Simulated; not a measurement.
# Simulated STM of Co monolayer on Ta(100), started antiferromagnetic, part 2 of 2

Aim: Tersoff-Hamann images and vacuum spectra of Co monolayer on Ta(100), started antiferromagnetic.

Plane-wave DFT, PBE, built-in PAW (the session's first sound run).

So far. Step 2 (Relaxation): The work function of the upper face is 4.36 eV.

## (3) Images and spectra (continued)

Projected DOS per atom over height of the atomic layer and energy from the Fermi level. Layers: Ta2 Ta2 Ta2 Ta2 Ta2 Co2 from below.

Ten even steps from '_' (0.12 states/eV) to '@' (4.13 states/eV), each cell a mean:
```
..::::::..__
..::::::..__
..::::::::__
::__....::__
--......::__
--______..__
..______--::
--..__..::::
%%::..::..::
::....::::--
::..::--::==
==::--::..**
----==....@@
----::::::@@
::::..::--%%
__..__..::::
..::..::--::
--::::::::::
..........__
__........__
____......__
____________
```
Columns: height of the atomic layer (Å) from 8.5 to 16.2 (not evenly spaced); rows upwards: energy from the Fermi level (eV) from -4.97 to 3.85.

Band density in the ca plane at fractional y = 0.000, with atoms of Ta and Co within 0.2 Å of it.

Ten steps, logarithmic in the rise over the least value, from '0' (0.00 Å⁻³) to '9' (0.30 Å⁻³), each cell a mean:
```
01111233321222344431015885210000000000000000
11112333322222355432112443210000000000000000
11222222222222334332111221100000000000000000
22333222222222223333222111100000000000000000
34433321123332222233334211000000000000000000
33323321013232122222234211000000000000000000
33333321113332222223334211000000000000000000
23433221122332222233333211000000000000000000
12222222222222333332211111100000000000000000
11122233322222344432112222110000000000000000
01111333322222344431014664210000000000000000
01111232211222233320016995310000000000000000
```
Columns run along c (16.0 Å, from fractional 0.31 to 0.95 of the cell), rows up along a (4.7 Å). Atoms in or near the plane, at fractional coordinates: Ta at (0.34, 0.50), Ta at (0.41, 0.00), Ta at (0.47, 0.50), Ta at (0.54, 0.00), Ta at (0.61, 0.50), Co at (0.65, 0.00).

Band density in the ca plane at fractional y = 0.000, with atoms of Ta and Co within 0.2 Å of it.

Values in units of 1e-1 Å⁻³, 7 rows by 16 columns, each cell a mean:
```
0.1 0.2 0.5 0.3 0.3 0.8 0.7 0.1 4.7 1.2 0.1 0.0 0.0 0.0 0.0 0.0
0.2 0.3 0.3 0.3 0.3 0.5 0.5 0.2 0.2 0.2 0.0 0.0 0.0 0.0 0.0 0.0
0.6 0.6 0.2 0.3 0.6 0.3 0.4 0.4 0.3 0.1 0.0 0.0 0.0 0.0 0.0 0.0
0.7 0.7 0.3 0.2 0.5 0.2 0.3 0.4 0.4 0.1 0.0 0.0 0.0 0.0 0.0 0.0
0.4 0.5 0.2 0.3 0.5 0.3 0.4 0.4 0.3 0.1 0.0 0.0 0.0 0.0 0.0 0.0
0.1 0.2 0.3 0.3 0.3 0.7 0.6 0.1 0.4 0.2 0.0 0.0 0.0 0.0 0.0 0.0
0.1 0.1 0.5 0.3 0.3 0.6 0.6 0.2 9.5 2.0 0.1 0.0 0.0 0.0 0.0 0.0
```
Columns run along c (16.0 Å, from fractional 0.31 to 0.95 of the cell), rows up along a (4.7 Å). Atoms in or near the plane, at fractional coordinates: Ta at (0.34, 0.50), Ta at (0.41, 0.00), Ta at (0.47, 0.50), Ta at (0.54, 0.00), Ta at (0.61, 0.50), Co at (0.65, 0.00).

Band density in the ca plane at fractional y = 0.000, with atoms of Ta and Co within 0.2 Å of it.

Values in Å⁻³, 7 rows by 16 columns, each cell a mean:
```
0.0 0.0 0.1 0.1 0.1 0.1 0.1 0.0 1.1 0.3 0.0 0.0 0.0 0.0 0.0 0.0
0.0 0.1 0.1 0.1 0.1 0.1 0.1 0.0 0.1 0.0 0.0 0.0 0.0 0.0 0.0 0.0
0.1 0.1 0.1 0.1 0.2 0.1 0.1 0.1 0.1 0.0 0.0 0.0 0.0 0.0 0.0 0.0
0.1 0.1 0.1 0.1 0.1 0.0 0.0 0.1 0.1 0.0 0.0 0.0 0.0 0.0 0.0 0.0
0.1 0.1 0.1 0.1 0.1 0.1 0.1 0.1 0.0 0.0 0.0 0.0 0.0 0.0 0.0 0.0
0.0 0.1 0.1 0.1 0.1 0.1 0.1 0.0 0.1 0.0 0.0 0.0 0.0 0.0 0.0 0.0
0.0 0.0 0.1 0.1 0.0 0.1 0.1 0.0 2.1 0.4 0.0 0.0 0.0 0.0 0.0 0.0
```
Columns run along c (16.0 Å, from fractional 0.31 to 0.95 of the cell), rows up along a (4.7 Å). Atoms in or near the plane, at fractional coordinates: Ta at (0.34, 0.50), Ta at (0.41, 0.00), Ta at (0.47, 0.50), Ta at (0.54, 0.00), Ta at (0.61, 0.50), Co at (0.65, 0.00).

By hand: a state at energy E under a flat barrier decays with κ = 0.512 √(barrier in eV) Å⁻¹. For the window at +0.1 V the mean barrier is 4.32 − (+0.05) = 4.27 eV, so κ = 1.06 Å⁻¹ for states at the zone centre; the fit gives 1.05 Å⁻¹. The two agree.

Over the biases and setpoints the corrugation runs from 0.0067 to 0.25 Å.

## (4) A changed input

A run with a changed input: it repeats the earlier run that gave the images with kpoints.mp_grid.grid from [14, 14, 1] to [3, 3, 1]; its output block differs too.

Contents of input.yaml:

```yaml
crystal:
  lattice:
    - [4.6810468915, 0.0, 0.0]
    - [0.0, 4.6810468915, 0.0]
    - [0.0, 0.0, 25.0179882353]
  atoms:
    - { symbol: Ta, position: [0.0, 0.5, 0.3397555359] }
    - { symbol: Ta, position: [0.5, 0.0, 0.3397555359] }
    - { symbol: Ta, position: [0.0, 0.0, 0.4059079373] }
    - { symbol: Ta, position: [0.5, 0.5, 0.4059079373] }
    - { symbol: Ta, position: [0.0, 0.5, 0.4709690008] }
    - { symbol: Ta, position: [0.5, 0.0, 0.4709690008] }
    - { symbol: Ta, position: [0.0, 0.0, 0.5374818224] }
    - { symbol: Ta, position: [0.5, 0.5, 0.5374817987] }
    - { symbol: Ta, position: [0.0, 0.5, 0.6058220553] }
    - { symbol: Ta, position: [0.5, 0.0, 0.6058220553] }
    - { symbol: Co, position: [0.0, 0.0, 0.6483377899], spin: 3.0 }
    - { symbol: Co, position: [0.5, 0.5, 0.6483376438], spin: -3.0 }
magnetization:
  spin_polarized: true
kpoints:
  mp_grid: { grid: [3, 3, 1] }
hamiltonian:
  xc: pbe
scf:
  occupations: { method: fermi_dirac, width: 0.05 }
  convergence: { dr2_threshold: 1.0e-09 }
  n_extra_bands: 25
efield:
  axis: 3
  dipole_correction: true
  ramp_position: 0.97
  ramp_width: 0.06
output:
  band_densities: [{ e_range: [-0.5, 0] }, { e_range: [0, 0.5] }]
  write_potential: true
  write_density: true
  volumetric_format: npy
```

Command:

```
$ dft run input.yaml --threads 4 --pin off --max-ram 6144MiB --backend cpu --events-out ev --progress --plain --runs-dir out
```

It took 26 s on 4 threads of Arm Neoverse V1, shared host; peak memory 1.5 GiB.

| quantity | this run | earlier run | difference |
| --- | --- | --- | --- |
| work function, upper face (eV) | 4.339 | 4.322 | 0.017 |
| work function, lower face (eV) | 3.982 | 4.009 | -0.028 |
| dipole along the normal (e·Å) | -0.04327 | -0.03783 | -0.0054 |
| decay constant at -0.5 V (Å⁻¹) | 1.074 | 1.051 | 0.023 |
| corrugation at -0.5 V, setpoint from 3 Å (Å) | 0.2087 | 0.1433 | 0.065 |
| corrugation at -0.5 V, setpoint from 3 Å, polarised tip (Å) | 0.2553 | 0.1433 | 0.11 |
| decay constant at +0.5 V (Å⁻¹) | 1.084 | 1.089 | -0.0049 |
| corrugation at +0.5 V, setpoint from 3 Å (Å) | 0.1110 | 0.1736 | -0.063 |

What moves beyond 0.01 in its unit (for the dipole 0.5 % and 5e-5 e·Å, for corrugations under 0.1 Å a tenth of their size): dipole along the normal (-0.00544 e·Å), corrugation at -0.5 V, setpoint from 3 Å, polarised tip (+0.112 Å), corrugation at -0.5 V, setpoint from 3 Å (+0.0654 Å), corrugation at +0.5 V, setpoint from 3 Å (-0.0626 Å) and work function, lower face (-0.0278 eV), among others.

The change shows in the results, which are not taken further.

## (5) Varying the input: scf.algorithm = "density_mixing"

Another changed input: it repeats the earlier run that gave the images with scf.algorithm to density_mixing; its output block differs too.

Changes to input.yaml since step 4:

```diff
@@ -21,3 +21,3 @@
 kpoints:
-  mp_grid: { grid: [3, 3, 1] }
+  mp_grid: { grid: [14, 14, 1] }
 hamiltonian:
@@ -28,2 +28,3 @@
   n_extra_bands: 25
+  algorithm: density_mixing
 efield:
```

The job ended after 19 min (4 threads; peak memory 4.4 GiB).

Tip height over the top atom over a1 and a2. Constant current at the density 3.202e-04 e/Å^3, sample bias -0.5 V.

Ten even steps from '_' (2.93 Å) to '@' (3.07 Å):
```
@@@@%%**++--..______..--++**%%@@
%%%%##**==--::......::--==**##%%
##****++==--------------==++****
++++==========++++++==========++
--------==++****##****++==------
....::--==**##%%%%%%##**==--::..
____..--++**%%@@@@@@%%**++--..__
____..--++##%%@@@@@@%%##++--..__
____..--++**%%@@@@@@%%**++--..__
....::--==**##%%%%%%##**==--::..
--------==++****##****++==------
++++==========++++++==========++
##****++==--------------==++****
%%%%##**==--::......::--==**##%%
@@@@%%**++--..______..--++**%%@@
@@@@%%##++--..______..--++##%%@@
```
Columns: a1 from 0 to 0.938; rows upwards: a2 from 0 to 0.938.

Tip height over the top atom over a1 and a2. Constant current at the density 3.202e-04 e/Å^3, sample bias -0.5 V, tip polarisation 0.4 along the up spin.

Ten even steps from '0' (2.93 Å) to '9' (3.07 Å):
```
9986531000135689
8876432111234678
7665433333334566
5544444555444445
3333456676654333
1123467888764321
0013568999865310
0013578999875310
0013568999865310
1123467888764321
3333456676654333
5544444555444445
7665433333334566
8876432111234678
9986531000135689
9987531000135789
```
Columns: a1 from 0 to 0.938; rows upwards: a2 from 0 to 0.938.

Tip height over the top atom over a1 and a2. Constant current at the density 5.526e-04 e/Å^3, sample bias +0.5 V.

Ten even steps from '0' (2.91 Å) to '9' (3.09 Å):
```
9986431000134689
8876432111234678
6665433333334566
5444444454444444
3333456666654333
1123467888764321
0013468999864310
0013568999865310
0013468999864310
1123467888764321
3333456666654333
5444444454444444
6665433333334566
8876432111234678
9986431000134689
9986531000135689
```
Columns: a1 from 0 to 0.938; rows upwards: a2 from 0 to 0.938.

Tip height over the top atom over a1 and a2. Constant current at the density 5.526e-04 e/Å^3, sample bias +0.5 V, tip polarisation 0.4 along the up spin.

Values in Å, 16 rows by 16 columns:
```
3.08 3.07 3.06 3.03 3.00 2.97 2.94 2.92 2.92 2.92 2.94 2.97 3.00 3.03 3.06 3.07
3.06 3.06 3.04 3.02 2.99 2.97 2.95 2.94 2.94 2.94 2.95 2.97 2.99 3.02 3.04 3.06
3.03 3.03 3.02 3.00 2.99 2.98 2.97 2.97 2.96 2.97 2.97 2.98 2.99 3.00 3.02 3.03
3.00 3.00 2.99 2.99 2.99 2.99 2.99 3.00 3.00 3.00 2.99 2.99 2.99 2.99 2.99 3.00
2.96 2.97 2.97 2.98 2.99 3.00 3.02 3.03 3.03 3.03 3.02 3.00 2.99 2.98 2.97 2.97
2.94 2.94 2.95 2.97 2.99 3.02 3.04 3.06 3.06 3.06 3.04 3.02 2.99 2.97 2.95 2.94
2.92 2.92 2.94 2.97 3.00 3.03 3.06 3.07 3.08 3.07 3.06 3.03 3.00 2.97 2.94 2.92
2.91 2.92 2.94 2.96 3.00 3.03 3.06 3.08 3.09 3.08 3.06 3.03 3.00 2.96 2.94 2.92
2.92 2.92 2.94 2.97 3.00 3.03 3.06 3.07 3.08 3.07 3.06 3.03 3.00 2.97 2.94 2.92
2.94 2.94 2.95 2.97 2.99 3.02 3.04 3.06 3.06 3.06 3.04 3.02 2.99 2.97 2.95 2.94
2.96 2.97 2.97 2.98 2.99 3.00 3.02 3.03 3.03 3.03 3.02 3.00 2.99 2.98 2.97 2.97
3.00 3.00 2.99 2.99 2.99 2.99 2.99 3.00 3.00 3.00 2.99 2.99 2.99 2.99 2.99 3.00
3.03 3.03 3.02 3.00 2.99 2.98 2.97 2.97 2.96 2.97 2.97 2.98 2.99 3.00 3.02 3.03
3.06 3.06 3.04 3.02 2.99 2.97 2.95 2.94 2.94 2.94 2.95 2.97 2.99 3.02 3.04 3.06
3.08 3.07 3.06 3.03 3.00 2.97 2.94 2.92 2.92 2.92 2.94 2.97 3.00 3.03 3.06 3.07
3.09 3.08 3.06 3.03 3.00 2.96 2.94 2.92 2.91 2.92 2.94 2.96 3.00 3.03 3.06 3.08
```
Columns: a1 from 0 to 0.938; rows upwards: a2 from 0 to 0.938.

| quantity | this run | earlier run | difference |
| --- | --- | --- | --- |
| work function, upper face (eV) | 4.322 | 4.322 | 5.7e-12 |
| work function, lower face (eV) | 4.009 | 4.009 | -9.9e-12 |
| dipole along the normal (e·Å) | -0.03783 | -0.03783 | -1.9e-12 |
| decay constant at -0.5 V (Å⁻¹) | 1.051 | 1.051 | -1.2e-9 |
| corrugation at -0.5 V, setpoint from 3 Å (Å) | 0.1433 | 0.1433 | -3.7e-10 |
| corrugation at -0.5 V, setpoint from 3 Å, polarised tip (Å) | 0.1433 | 0.1433 | -5.7e-10 |
| decay constant at +0.5 V (Å⁻¹) | 1.089 | 1.089 | 2.0e-7 |
| corrugation at +0.5 V, setpoint from 3 Å (Å) | 0.1736 | 0.1736 | 5.2e-7 |

Nothing in the table moves by 0.01 in its unit (for the dipole 0.5 % and 5e-5 e·Å). The run took 21 SCF cycles against 57.

## (6) Outcome

| Property | Result |
| --- | --- |
| work function | 4.32 eV |
| filled states, sample bias -0.1 V, setpoint the mean density at 3 Å | corrugation 0.044 Å, highest over Co |
| filled states, sample bias -0.1 V, setpoint the mean density at 5 Å | corrugation 0.0067 Å, too flat to name a site |
| filled states, sample bias -0.5 V, setpoint the mean density at 3 Å | corrugation 0.14 Å, highest over Co |
| filled states, sample bias -0.5 V, setpoint the mean density at 5 Å | corrugation 0.014 Å, highest over Co |
| filled states, sample bias -1 V, setpoint the mean density at 3 Å | corrugation 0.13 Å, highest over Co |
| filled states, sample bias -1 V, setpoint the mean density at 5 Å | corrugation 0.011 Å, highest over Co |
| empty states, sample bias +0.1 V, setpoint the mean density at 3 Å | corrugation 0.18 Å, highest over Co |
| empty states, sample bias +0.1 V, setpoint the mean density at 5 Å | corrugation 0.027 Å, highest over Co |
| empty states, sample bias +0.5 V, setpoint the mean density at 3 Å | corrugation 0.17 Å, highest over Co |
| empty states, sample bias +0.5 V, setpoint the mean density at 5 Å | corrugation 0.033 Å, highest over Co |
| empty states, sample bias +1 V, setpoint the mean density at 3 Å | corrugation 0.25 Å, highest over Co |
| empty states, sample bias +1 V, setpoint the mean density at 5 Å | corrugation 0.068 Å, highest over Co |

**Reading.** The bright spots lie over Co in the filled states and over Co in the empty states, with corrugations from 0.0067 to 0.25 Å. Between 3 and 5 Å the density falls as exp(−2κz) with κ from 1.05 to 1.10 Å⁻¹, so the current drops by a factor of 8.1 to 9.0 per ångström. Windows of 0.1 eV or less hold few states of the mesh, so their images are sensitive to sampling. The Tersoff-Hamann model takes an s-wave tip and leaves out forces between tip and sample. The in-plane cell was held at the value typed in, not relaxed. The magnetic order is the one reached from the typed start; other orders were not compared. Spin-orbit coupling is left out, which matters for the bands of elements this heavy.

[Logs are printed without paths, hosts, clocks, repeated set-up lines and the standing remarks that a program may print on its own settings, such as how far it seeks lower states.]

[Hosts, paths, dates, database ids (printed as entryN), source tags and the programs' standing remarks are cut or masked in the printed files.]
